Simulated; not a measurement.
# the C face of 3C-SiC(111): modes of surface species

Aim: bond lengths and vibrational modes of species bound on the C face of 3C-SiC(111).

Calculated with an electronic-structure code; DFT PBE, scalar-relativistic, plane waves, PAW; PAW set soft_1.

**1. The bulk crystal behind the slab**

The structure is cubic, space group F-43m (No. 216). The conventional cell has a = 4.370 Å, b = 4.370 Å, c = 4.370 Å, α = 90.00°, β = 90.00°, γ = 90.00°. Nearest to C lie 4 Si at 1.89 Å. Si has 4 C at 1.89 Å nearest. Farther neighbours are not listed.

**2. Relaxation of the host**

The host crystal is relaxed at the same level, and its volume sets the scale of the cells that follow.

Contents of input.yaml:

```yaml
crystal:
  lattice:
    - [0.0, 2.185, 2.185]
    - [2.185, 0.0, 2.185]
    - [2.185, 2.185, 0.0]
  atoms:
    - { symbol: C, position: [0.0, 0.0, 0.0] }
    - { symbol: Si, position: [0.25, 0.25, 0.25] }
kpoints:
  mp_grid: { grid: [12, 12, 12] }
hamiltonian:
  xc: pbe
  pseudopotentials: { kind: paw, paw: { folder: soft_1 } }
scf:
  occupations: { method: gaussian, width: 0.02 }
output:
  forces: true
  stress: true
  eigenvalues: true
relax:
  adjacent_minimum: "off"
  f_tol: 0.002
  max_steps: 60
  cell: { stress_tol: 0.02 }
```

Launch:

```bash
$ dft run input.yaml --threads 8 --pin off --max-ram 20480MiB --backend cpu --events-out ev --progress --plain --runs-dir out
```

Numbers of over 12 decimals in the logs are rounded to 6 here.

Output:

```text
The last accepted step is kept in <dir> (removed where the run ends without a failure and the disk answers)
Engine: dft, x86_64-unknown-linux-gnu
Pseudopotentials: kind: paw
Pseudopotential: C, paw, valence charge 4, recommended cutoff 420 eV (normal), soft_1/C.paw
Pseudopotential: Si, paw, valence charge 4, recommended cutoff 420 eV (normal), soft_1/Si.paw
Functional definition: PBE
[...]
--- Relaxed structure (3 steps of the walk, 3 accepted, 1 SCFs on fresh bases) ---
  F+E_penalty+E_count = -887.16294756 eV   max|allowed force component| = 6.476e-17 eV/Å   (the final SCF, on the basis selected at the relaxed cell)
  cell:  # Å, volume = 21.0011 Å³
    - [0, 2.189797, 2.189797]
    - [2.189797, 0, 2.189797]
    - [2.189797, 2.189797, 0]
  atoms:
    - { symbol: C, position: [0, 0, 0] }
    - { symbol: Si, position: [0.250000, 0.250000, 0.250000] }
[key lines of the parts left out:]
SCF converged after 5 iterations
Free energy (F): -887.162948 eV
Fermi energy:    9.982215 eV
P = ⅓ Tr σ = 0.0171 GPa (0.171 kbar)
```

Elapsed: 2.8 s, on 8 threads of Intel Xeon at 2.70GHz, shared host; peak memory 0.34 GiB; 12 s of CPU time.

Relaxation path:

```csv
step,energy less that of the first step (eV),largest force component (eV/Å),pressure (GPa),volume (Å³)
1,0.0000,0.0000,1.44,20.86
2,-0.0004,0.0000,0.67,20.94
3,-0.0005,0.0000,0.01,21.00
4*,-0.0006,0.0000,0.02,21.00
```

Relaxation steps marked * repeat the geometry before them on a plane-wave basis chosen anew for their cell, so energy and pressure can jump there.

Forces are held to the 24 operations that the run works with; a distortion that breaks them can't arise in this run.

```csv
"conventional cell, symmetrised",before,after,change
a (Å),4.370,4.380,+0.2 %
b (Å),4.370,4.380,+0.2 %
c (Å),4.370,4.380,+0.2 %
volume (Å³/atom),10.43,10.50,+0.7 %
```

The relaxed structure:

```cif
data_structure
_symmetry_space_group_name_H-M 'P 1'
_symmetry_Int_Tables_number 1
_cell_length_a 3.0968
_cell_length_b 3.0968
_cell_length_c 3.0968
_cell_angle_alpha 60.000
_cell_angle_beta 60.000
_cell_angle_gamma 60.000
_cell_volume 21.00
loop_
_atom_site_label
_atom_site_type_symbol
_atom_site_fract_x
_atom_site_fract_y
_atom_site_fract_z
_atom_site_occupancy
C1 C 0.00000 0.00000 0.00000 1
Si2 Si 0.25000 0.25000 0.25000 1
```

This step gave:

* pressure: 0.01706 GPa
* gap on the k-mesh: 1.373 eV
* volume per atom: 10.50 Å³

The forces vanish by symmetry.

**3. Letting the atoms settle: NH2**

The slab carries NH2. Its plane takes the lattice constant of the bulk relaxed at this level. The lowest layers and the H atoms that close the back face are held, and the other atoms relax. The program lengthens the typed cell of 29.1 Å along the normal to 52.0 Å, as its cut-off of the electrostatics needs, and moves no atom.

System of this step: NH2 on the C face of 3C-SiC(111). The cell holds 14 atoms: 5 Si, 5 C, 3 H and 1 N. Its edges and angles: a = 3.097 Å, b = 3.097 Å, c = 52.028 Å, α = 90.0°, β = 90.0°, γ = 120.0°. It derives from SiC. Vacuum lies along c.

Contents of input.yaml:

```yaml
crystal:
  lattice:
    - [3.0968445595, 0.0, 0.0]
    - [-1.5484222797, 2.6819455999, 0.0]
    - [0.0, 0.0, 29.146694507]
  atoms:
    - { symbol: Si, position: [0.0, 0.0, 0.309117] }
    - { symbol: C, position: [0.333333, 0.666667, 0.330805] }
    - { symbol: Si, position: [0.333333, 0.666667, 0.39587] }
    - { symbol: C, position: [0.666667, 0.333333, 0.417558] }
    - { symbol: Si, position: [0.666667, 0.333333, 0.482623] }
    - { symbol: C, position: [0.0, 0.0, 0.504311] }
    - { symbol: Si, position: [0.0, 0.0, 0.569376] }
    - { symbol: C, position: [0.333333, 0.666667, 0.591064] }
    - { symbol: Si, position: [0.333333, 0.666667, 0.656129] }
    - { symbol: C, position: [0.666667, 0.333333, 0.677817] }
    - { symbol: H, position: [0.0, 0.0, 0.257884] }
    - { symbol: "N", position: [0.666667, 0.333333, 0.727674] }
    - { symbol: H, position: [0.963913, 0.631543, 0.742116] }
    - { symbol: H, position: [0.665703, 0.035124, 0.742116] }
  periodic: [true, true, false]
kpoints:
  mp_grid: { grid: [10, 10, 1] }
hamiltonian:
  xc: pbe
  pseudopotentials: { kind: paw, paw: { folder: soft_1 } }
scf:
  occupations: { method: gaussian, width: 0.03 }
output:
  forces: true
  eigenvalues: true
relax:
  adjacent_minimum: "off"
  f_tol: 0.003
  max_steps: 120
  constraints: [{ sites: [0, 1, 10] }]
```

Output:

```text
Warning: crystal.periodic: the lattice vector that does not repeat stood 0.000° off the slab's normal, 29.147 Å along it as the deck builds it. The run solves the slab on a vector along the normal, 52.028 Å long, with every atom where it was (on the deck's vector they left 15.03 Å outside them, and the widest stretch free of ions among them is 1.90 Å). A fractional position that the run reports is one of the run's ce [...]
[...]
crystal.periodic: the lattice vector that does not repeat stood 0.000° off the slab's normal, 29.147 Å along it as the deck builds it. The run solves the slab on a vector along the normal, 52.028 Å long, with every atom where it was (on the deck's vector they left 15.03 Å outside them, and the widest stretch free of ions among them is 1.90 Å). A fractional position that the run reports is one of the run's cell, which [...]
[...]
Crystal: 14 atoms, lattice volume = 432.118 Å³
Basis set: ecut = 420 eV, 8417 PW (Γ), exchange–correlation on 48×48×720 points (8 copies of the dense FFT grid, shifted against one another)
Bands: 38, of which v1, the nominal top of the filled ones, is band 24 counted from 1 (23 counted from 0)
Symmetry: 1 space group operations
[...]
k-points: 52 of 100 (time reversal used)
[...]
SCF iter   1: F=—  HF=-4877.171034 eV  |F-HF|=—  |Δ(HF+E_count)|=         —  Δρ=8.03e-2  dr2=3.31e1  ethr=3.10e-3  ⟨swp⟩=13.0  Hψ=17633  notcnv=0  defer=54
[...]
SCF iter  13: F=-4866.894399 eV  HF=-4866.894399 eV  |F-HF|=8.59e-9  |Δ(HF+E_count)|=   5.65e-9  Δρ=3.80e-7  dr2=5.98e-10  ethr=9.45e-12  ⟨swp⟩=5.3  Hψ=8018  notcnv=0
SCF 1 converged in 13 iterations: F = -4866.894399 eV  dr2 = 5.98e-10
[...]
relax step   1: F+E_penalty+E_count = -4866.89439912 eV  Δ(F+E_penalty+E_count) = +0.000e0 eV  max|allowed force component| = 1.927e0 eV/Å  Δτ_max = 0.0000 Å  (13 SCF iters, dr2 threshold 2.25e-7 eV, accepted)
[...]
SCF iter   6: F=-4866.969590 eV  HF=-4866.969603 eV  |F-HF|=1.24e-5  |Δ(HF+E_count)|=   2.13e-5  Δρ=3.47e-5  dr2=1.57e-5  ethr=2.08e-7  ⟨swp⟩=23.2  Hψ=17843  notcnv=0
SCF 2 converged in 6 iterations: F = -4866.969590 eV  dr2 = 1.57e-5
relax step   2: F+E_penalty+E_count = -4866.96959010 eV  Δ(F+E_penalty+E_count) = -7.519e-2 eV  max|allowed force component| = 8.952e-1 eV/Å  Δτ_max = 0.0780 Å  (6 SCF iters, dr2 threshold 1.00e-4 eV, accepted)
SCF iter   1: F=—  HF=-4866.998105 eV  |F-HF|=—  |Δ(HF+E_count)|=         —  Δρ=3.11e-3  dr2=1.91e-2  ethr=6.08e-4  ⟨swp⟩=3.2  Hψ=4728  notcnv=0  defer=410
[...]
SCF iter   5: F=-4866.993766 eV  HF=-4866.993768 eV  |F-HF|=1.95e-6  |Δ(HF+E_count)|=   1.03e-5  Δρ=3.80e-5  dr2=5.81e-6  ethr=1.04e-7  ⟨swp⟩=23.2  Hψ=17302  notcnv=0
SCF 3 converged in 5 iterations: F = -4866.993766 eV  dr2 = 5.81e-6
[...]
relax step   3: F+E_penalty+E_count = -4866.99376641 eV  Δ(F+E_penalty+E_count) = -2.418e-2 eV  max|allowed force component| = 4.577e-1 eV/Å  Δτ_max = 0.0442 Å  (5 SCF iters, dr2 threshold 5.01e-5 eV, accepted)
[...]
relax step   4: F+E_penalty+E_count = -4866.99931568 eV  Δ(F+E_penalty+E_count) = -5.549e-3 eV  max|allowed force component| = 1.105e-1 eV/Å  Δτ_max = 0.0416 Å  (5 SCF iters, dr2 threshold 4.52e-5 eV, accepted)
[...]
relax step   5: F+E_penalty+E_count = -4866.99989373 eV  Δ(F+E_penalty+E_count) = -5.781e-4 eV  max|allowed force component| = 2.023e-2 eV/Å  Δτ_max = 0.0184 Å  (8 SCF iters, dr2 threshold 7.63e-7 eV, accepted)
[...]
relax step   6: F+E_penalty+E_count = -4866.99998857 eV  Δ(F+E_penalty+E_count) = -9.484e-5 eV  max|allowed force component| = 1.698e-2 eV/Å  Δτ_max = 0.0133 Å  (9 SCF iters, dr2 threshold 2.56e-8 eV, accepted)
[...]
relax step   7: F+E_penalty+E_count = -4867.00000412 eV  Δ(F+E_penalty+E_count) = -1.555e-5 eV  max|allowed force component| = 1.899e-3 eV/Å  Δτ_max = 0.0035 Å  (8 SCF iters, dr2 threshold 1.80e-8 eV, accepted)
[...]
SCF iter   3: F=-4867.000004 eV  HF=-4867.000004 eV  |F-HF|=1.20e-9  |Δ(HF+E_count)|=   1.66e-9  Δρ=7.33e-7  dr2=2.18e-9  ethr=1.87e-11  ⟨swp⟩=6.9  Hψ=8187  notcnv=0
SCF 8 converged in 3 iterations: F = -4867.000004 eV  dr2 = 2.18e-9
relax step   8: F+E_penalty+E_count = -4867.00000412 eV  Δ(F+E_penalty+E_count) = +8.658e-10 eV  max|allowed force component| = 1.911e-3 eV/Å  Δτ_max = 0.0000 Å  (3 SCF iters, accepted)
SCF converged after 3 iterations
Free energy (F): -4867.000004 eV
[...]
Internal energy: -4867.000004 eV  (E = F + TS)
E sigma→0 (E₀):  -4867.000004 eV
Fermi energy:    -3.749328 eV
[...]
--- Forces (eV/Å), atoms counted from 1 ---
  atom   1  Si    -0.00001020    -0.00003332     0.33426148
  atom   2  C      0.00043550    -0.00083753    -0.22098832
  atom   3  Si     0.00008032    -0.00021623     0.00003523
  atom   4  C     -0.00012576     0.00037300    -0.00003950
  atom   5  Si     0.00002654    -0.00029442    -0.00005107
  atom   6  C      0.00002596     0.00027443     0.00024908
  atom   7  Si     0.00059757    -0.00072347     0.00013396
  atom   8  C     -0.00025490     0.00106324     0.00012966
  atom   9  Si    -0.00019101    -0.00012411    -0.00027913
  atom  10  C     -0.00012598    -0.00052814     0.00032375
  atom  11  H      0.00005899    -0.00008267    -0.11339109
  atom  12  N     -0.00124246     0.00191085    -0.00078098
  atom  13  H     -0.00010525    -0.00045566    -0.00014149
  atom  14  H      0.00083441    -0.00033510     0.00052769
  max |Σ_I F_I| component: 1.07e-5 eV/Å
--- Band table (eV; the first three rows and the last of 52) ---
  k-point 0: bands = [... 20 lower, -5.4598, -5.4346, -5.0883, -3.9662, -1.8181 (-1.8181°), -0.7165 (-0.7197°), -0.2860, -0.0061, ... 10 higher]
  k-point 1: bands = [... 20 lower, -5.8989, -5.6772, -5.5261, -4.1017, -1.5158 (-1.5158°), -0.4142 (-0.4202°), -0.1210, 0.2183, ... 10 higher]
  k-point 2: bands = [... 20 lower, -6.3198, -6.0602, -5.8376, -4.4281, -1.1151 (-1.1151°), -0.8572 (-0.8572°), -0.4902 (-0.4903°), -0.0843 (-0.0846°), ... 10 higher]
  k-point 51: bands = [... 20 lower, -7.2044, -6.7711, -6.6188, -5.6971, -3.5196, -2.5949, -1.6086, -0.8965, ... 10 higher]
  ° read free of the cell's end (the report's vacuum.weakly_bound_levels)
--- Relaxed structure (8 steps of the walk, 8 accepted, 0 SCFs on fresh bases) ---
  F+E_penalty+E_count = -4867.00000412 eV   max|allowed force component| = 1.911e-3 eV/Å
  cell:  # Å, volume = 432.1182 Å³
    - [3.0968445595, 0.0, 0.0]
    - [-1.5484222797, 2.6819455999, 0.0]
    - [0.0, -0.0, 52.027524]
  atoms:
    - { symbol: Si, position: [0.0, 0.0, 0.173173] }
    - { symbol: C, position: [0.333333, 0.666667, 0.185323] }
    - { symbol: Si, position: [0.333320, 0.666559, 0.221735] }
    - { symbol: C, position: [0.666652, 0.333204, 0.233877] }
    - { symbol: Si, position: [0.666598, 0.333064, 0.270327] }
    - { symbol: C, position: [-7.415103660513361e-5, -0.000295691, 0.282487] }
    - { symbol: Si, position: [-0.000242397, -0.000286887, 0.318934] }
    - { symbol: C, position: [0.333153, 0.666571, 0.331063] }
    - { symbol: Si, position: [0.325210, 0.651384, 0.367484] }
    - { symbol: C, position: [0.658684, 0.318742, 0.380015] }
    - { symbol: H, position: [0.0, 0.0, 0.144471] }
    - { symbol: N, position: [0.637206, 0.338513, 0.409173] }
    - { symbol: H, position: [0.941186, 0.663834, 0.415173] }
    - { symbol: H, position: [0.702395, 0.073748, 0.416846] }
```

Wall time 2.4 min (8 threads); peak memory 1.5 GiB; 18 min of CPU time.

Relaxation path:

```csv
step,energy less that of the first step (eV),largest force component (eV/Å)
1,0.0000,1.9270
2,-0.0752,0.8952
3,-0.0994,0.4577
4,-0.1049,0.1105
5,-0.1055,0.0202
6,-0.1056,0.0170
7,-0.1056,0.0019
8,-0.1056,0.0019
```

The atoms that moved most (Å):

```csv
atom,dx,dy,dz,length
H13,-0.120,0.087,-0.030,0.151
H14,0.054,0.104,0.057,0.130
N12,-0.099,0.014,0.079,0.128
C10,-0.002,-0.039,0.015,0.042
Si9,-0.001,-0.041,-0.005,0.041
```

This step gave:

- gap on the k-mesh: 0.4338 eV

The largest force component left on a free atom is 1.9 meV/Å.

(Continued in part 2 of 2.)

[Logs are printed without paths, hosts, clocks, repeated set-up lines and the standing remarks that a program may print on its own settings, such as how far it seeks lower states.]

[Hosts, paths, dates, database ids (printed as entryN), source tags and the programs' standing remarks are cut or masked in the printed files.]
